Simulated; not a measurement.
# What TaO2 monolayer (1T) distorts into, part 3 of 3

Which phase does TaO2 monolayer (1T) fall into along its unstable mode, and how much energy does it gain?

DFT PBE, scalar-relativistic, plane waves, PAW.

So far. Step 4 (The mode frozen in, largest atomic shift 0.14 Å): The energy, extrapolated to zero smearing, is -13.99 meV/atom against the undistorted cell. Step 5 (Energy along the mode, all amplitudes (two of the runs …): The lowest of the steps tried is at 0.14 Å, 14.0 meV/atom below the parent; the bottom of the well need not coincide with a step.

### Step 7. The new phase in its own primitive cell

The relaxed structure is symmetrised, reduced to its primitive cell and relaxed tightly, as its phonons need.

The input, input.yaml:

```yaml
crystal:
  lattice:
    - [3.0747099676, 0.0, 0.0]
    - [1.5373549838, 7.8544491098, 0.0]
    - [0.0, 0.0, 28.308]
  atoms:
    - { symbol: Ta, position: [0.3241321693, 0.3517356613, 0.351035343] }
    - { symbol: Ta, position: [0.6666666667, 0.6666666667, 0.3532570299] }
    - { symbol: Ta, position: [0.009201164, -0.018402328, 0.3554787169] }
    - { symbol: O, position: [0.8859516408, 0.2280967184, 0.3860124241] }
    - { symbol: O, position: [0.2220418853, 0.5559162295, 0.3945349335] }
    - { symbol: O, position: [0.5505353896, 0.8989292209, 0.3962239748] }
    - { symbol: O, position: [0.4473816925, 0.1052366149, 0.3205016358] }
    - { symbol: O, position: [0.7827979438, 0.4344041125, 0.310290085] }
    - { symbol: O, position: [0.1112914481, 0.7774171038, 0.3119791263] }
  periodic: [true, true, false]
kpoints:
  mp_grid: { grid: [12, 12, 1] }
hamiltonian:
  xc: pbe
scf:
  occupations: { method: methfessel_paxton, width: 0.15 }
output:
  forces: true
  stress: true
  eigenvalues: true
relax:
  adjacent_minimum: "off"
  f_tol: 0.001
  max_steps: 60
  cell: { stress_2d_tol: 0.002 }
```

The run is started by

```sh
dft run input.yaml --threads 8 --pin off --max-ram 14336MiB --backend cpu --events-out ev --progress --plain --runs-dir out
```

Numbers of over 12 decimals in the logs are rounded to 6 here.

What it wrote:

```text
[...]
Crystal: 9 atoms, lattice volume = 683.643 Å³
Basis set: ecut = 420 eV, 13385 PW (Γ), exchange–correlation on 48×108×384 points (8 copies of the dense FFT grid, shifted against one another)
Bands: 47, of which v1, the nominal top of the filled ones, is band 38 counted from 1 (37 counted from 0)
Symmetry: 4 space group operations
[...]
k-points: 43 of 144
[...]
- { symbol: Ta, position: [0.666667, 0.666667, 0.353257] }
    - { symbol: Ta, position: [0.00920134, -0.018403, 0.355479] }
    - { symbol: O, position: [0.885950, 0.228099, 0.386014] }
    - { symbol: O, position: [0.222036, 0.555927, 0.394537] }
    - { symbol: O, position: [0.550538, 0.898924, 0.396222] }
    - { symbol: O, position: [0.447383, 0.105234, 0.320500] }
    - { symbol: O, position: [0.782795, 0.434409, 0.310292] }
    - { symbol: O, position: [0.111297, 0.777406, 0.311977] }
[key lines of the parts left out:]
SCF converged after 10 iterations
Free energy (F): -33207.650377 eV
Fermi energy:    -5.310188 eV
P = ½ c Tr σ = 0.0003 N/m
```

Run time: 77 s. Hardware: 8 threads of Arm Neoverse V2, shared host; peak memory 2.4 GiB.

Little changed from the start: no atom moved by 0.005 Å and no cell edge by 0.1 %.

The largest force component left is 0.35 meV/Å, within the tolerances set.

### Step 8. Modes of the new phase, k-mesh 12×12×1

A relaxed structure may still be a saddle point, so its zone-centre modes are computed. No field response is asked, since the mesh shows no gap.

The input, input.yaml:

```yaml
crystal:
  lattice:
    - [3.0747541179, 0.0, 0.0]
    - [1.537377059, 7.8541450152, 0.0]
    - [0.0, 0.0, 28.308]
  atoms:
    - { symbol: Ta, position: [0.3241319982, 0.3517360036, 0.3510349028] }
    - { symbol: Ta, position: [0.6666666667, 0.6666666667, 0.3532570299] }
    - { symbol: Ta, position: [0.0092013351, -0.0184026703, 0.3554791571] }
    - { symbol: O, position: [0.8859502782, 0.2280994436, 0.3860143955] }
    - { symbol: O, position: [0.2220362727, 0.5559274547, 0.3945367248] }
    - { symbol: O, position: [0.550538049, 0.898923902, 0.3962218255] }
    - { symbol: O, position: [0.4473830552, 0.1052338897, 0.3204996643] }
    - { symbol: O, position: [0.7827952843, 0.4344094313, 0.3102922343] }
    - { symbol: O, position: [0.1112970607, 0.7774058786, 0.3119773351] }
  periodic: [true, true, false]
kpoints:
  mp_grid: { grid: [12, 12, 1] }
hamiltonian:
  xc: pbe
scf:
  occupations: { method: methfessel_paxton, width: 0.15 }
output:
  eigenvalues: true
phonons:
  method: dfpt
```

What it wrote:

```text
[...]
Crystal: 9 atoms, lattice volume = 683.626 Å³
Basis set: ecut = 420 eV, 13385 PW (Γ), exchange–correlation on 48×108×384 points (8 copies of the dense FFT grid, shifted against one another)
Bands: 47, of which v1, the nominal top of the filled ones, is band 38 counted from 1 (37 counted from 0)
Symmetry: 4 space group operations
k-points: 74 of 144 (irreducible under 1 space group operation, time reversal used)
[...]
SCF iter   1: F=—  HF=-33207.649782 eV  |F-HF|=—  |Δ(HF+E_count)|=         —  Δρ=3.10e-3  dr2=4.53e-2  ethr=1.77e-3  ⟨swp⟩=12.1  Hψ=24381  notcnv=0
[...]
SCF iter  11: F=-33207.650377 eV  HF=-33207.650377 eV  |F-HF|=1.67e-10  |Δ(HF+E_count)|=   2.73e-9  S|Δr|=    0.00e0  Δρ=1.98e-8  dr2=1.84e-12  ethr=1.00e-12  ⟨swp⟩=28.0  Hψ=33530  notcnv=0
SCF 1 converged in 11 iterations: F = -33207.650377 eV  dr2 = 1.84e-12
[...]
DFPT response loops at Γ: preconditioner auto → none (partly filled bands, converged f_vac=0.814); β = 0.50; Broyden in place of MSR1
SCF converged after 11 iterations
[...]
Free energy (F): -33207.650377 eV
[...]
Internal energy: -33207.652178 eV  (E = F + TS)
E sigma→0 (E₀):  -33207.650828 eV
Entropy (-TS):   0.001801 eV (0.200 meV/atom)
Fermi energy:    -5.310189 eV
[...]
--- Band table (eV; the first three rows and the last of 74) ---
  k-point 0: bands = [... 34 lower, -8.9892, -8.7963, -5.6664, -5.0767, -4.7983, -4.4271, -3.6464, -3.5995, ... 5 higher]
  k-point 1: bands = [... 34 lower, -8.9973, -8.7863, -5.6639, -5.0696, -4.8093, -4.4240, -3.7048, -3.6096, ... 5 higher]
  k-point 2: bands = [... 34 lower, -9.0199, -8.7649, -5.6572, -5.0500, -4.8374, -4.4170, -3.7737, -3.6364, ... 5 higher]
  k-point 73: bands = [... 34 lower, -9.1538, -9.1228, -6.1309, -5.7382, -4.2444, -3.9276, -3.0398, -3.0035, ... 5 higher]
--- Phonons (Γ-DFPT): 27 representative perturbations + reference, on 74 of 144 k-points (Σ response iterations 148) ---
  ASR residual: 3.973e-5 → 0.000e0 eV/Å²; symmetrization residual: 1.451e-5 eV/Å²
[...]
ASR residual per site (eV/Å²): 3.97e-5 2.30e-5 3.81e-5 1.43e-5 3.92e-5 2.06e-5 1.79e-5 1.64e-5 1.76e-5
  Γ frequencies (cm⁻¹): -240.57 -24.12 0.00 0.00 0.00 66.19 86.16 115.43 194.24 274.07 304.87 307.35 336.05 343.02 376.13 391.81 395.21 404.77 458.94 473.66 478.81 496.59 521.61 560.27 566.38 598.70 602.51
  non-analytic LO–TO correction: not included (Born effective charges unavailable; polar crystals: no LO–TO splitting at Γ)
```

Wall time 20 min (8 threads); peak memory 7 GiB; 2.6 h of CPU time.

This step gave:

```yaml
sum_rule_residual_before_enforcement: 3.97e-5 eV/Å²
point_group: 2/m
highest_optical_mode_at_the_zone_centre_no_lo_to_term: 602.5 cm⁻¹
lowest_optical_zone_centre_mode: -240.6 cm⁻¹
```

Patterns of degenerate modes are one choice out of their space. The modes at Γ (shares of kinetic energy by element, %) (negative means imaginary):

```csv
mode,frequency (cm⁻¹),symmetry,Ta %,O %
1,-240.6,Bu,68,32
2,-24.1,Bg,92,8
3,0.0,acoustic,85,15
4,0.0,acoustic,85,15
5,0.0,acoustic,85,15
6,66.2,Ag,90,10
7,86.2,Bu,89,11
8,115.4,Au,91,9
9,194.2,Ag,88,12
10,274.1,Bg,2,98
11,304.9,Bu,23,77
12,307.4,Au,11,89
13,336.1,Bu,17,83
14,343.0,Au,10,90
15,376.1,Bg,6,94
16,391.8,Bu,9,91
17,395.2,Ag,2,98
18,404.8,Ag,2,98
19,458.9,Au,3,97
20,473.7,Ag,7,93
21,478.8,Bg,1,99
22,496.6,Ag,6,94
23,521.6,Bu,2,98
24,560.3,Bu,8,92
25,566.4,Ag,3,97
26,598.7,Ag,2,98
27,602.5,Bu,14,86
```

Displacements in mode 1 (-240.6 cm⁻¹), the largest set to 1:
```
Ta1  0.00 -0.31 -0.04
Ta2  0.00  0.66  0.07
Ta3  0.00 -0.31 -0.04
O4   0.00  0.41  0.05
O5   0.00 -1.00 -0.40
O6   0.00  0.40  0.45
O7   0.00  0.41  0.05
O8   0.00  0.40  0.45
O9   0.00 -1.00 -0.40
```

Displacements in mode 19 (458.9 cm⁻¹), the largest set to 1:
```
Ta1 -0.05  0.00  0.00
Ta2 -0.03  0.00  0.00
Ta3 -0.05  0.00  0.00
O4  -0.43  0.00  0.00
O5   0.17  0.00  0.00
O6   1.00  0.00  0.00
O7  -0.43  0.00  0.00
O8   1.00  0.00  0.00
O9   0.17  0.00  0.00
```

Before it was imposed, the acoustic sum rule was missed by 4.0e-5 eV/Å². Small misses are needed for a sound result but don't prove that mesh and cutoff are converged. The lowest optical mode is imaginary, 240.6i cm⁻¹, so the energy falls along it.

### Step 9. Outcome

* unstable mode of the parent: q = (0, 0.333, 0), 319i cm⁻¹
* depth at the lowest point sampled: 14.0 meV/atom
* largest atomic shift at that point: 0.14 Å
* space group reached (within 0.01 Å): C2/m
* energy gained over the parent (first relaxation, on the mesh of the frozen mode): 44.8 meV/atom
* area per atom, phase reached: 2.68 Å²
* lowest optical zone-centre mode, phase reached: -241 cm⁻¹
* highest optical mode at the zone centre (no LO-TO term), phase reached: 603 cm⁻¹

**Reading.** Along this mode the structure falls into C2/m, 44.8 meV/atom below the parent. At the parent's cell the well is 13.99 meV/atom deep on the steps tried, with its lowest point at a shift of 0.14 Å. Relaxing atoms and cell changes the gain by +30.85 meV/atom against the lowest step (energies at zero smearing). Most of the total comes from this relaxation. The new phase still has an imaginary mode at the zone centre of its cell, so it is a saddle point on the way to a lower structure. Of the 2 patterns followed to their end from this parent, this one reaches the lowest energy. Each path keeps the symmetry of its pattern, so a lower phase may lie along a pattern not tried. With no gap, or one that is small against the smearing, the frequencies hang on the k mesh and the smearing, most of all near Kohn anomalies. The phonon runs are without spin polarisation, although the cell has an odd electron count. In a sheet or slab the interpolated bending branch near Γ is rough, since the rotational sum rule isn't imposed. Spin-orbit coupling is left out, which can matter for the heavy elements here. A phonon run warned that its eigensolver left some bands unconverged in a pass. The starting cell was built on a prototype and not taken from a measurement.

[Logs are printed without paths, hosts, clocks, repeated set-up lines and the standing remarks that a program may print on its own settings, such as how far it seeks lower states.]

[Hosts, paths, dates, database ids (printed as entryN), source tags and the programs' standing remarks are cut or masked in the printed files.]
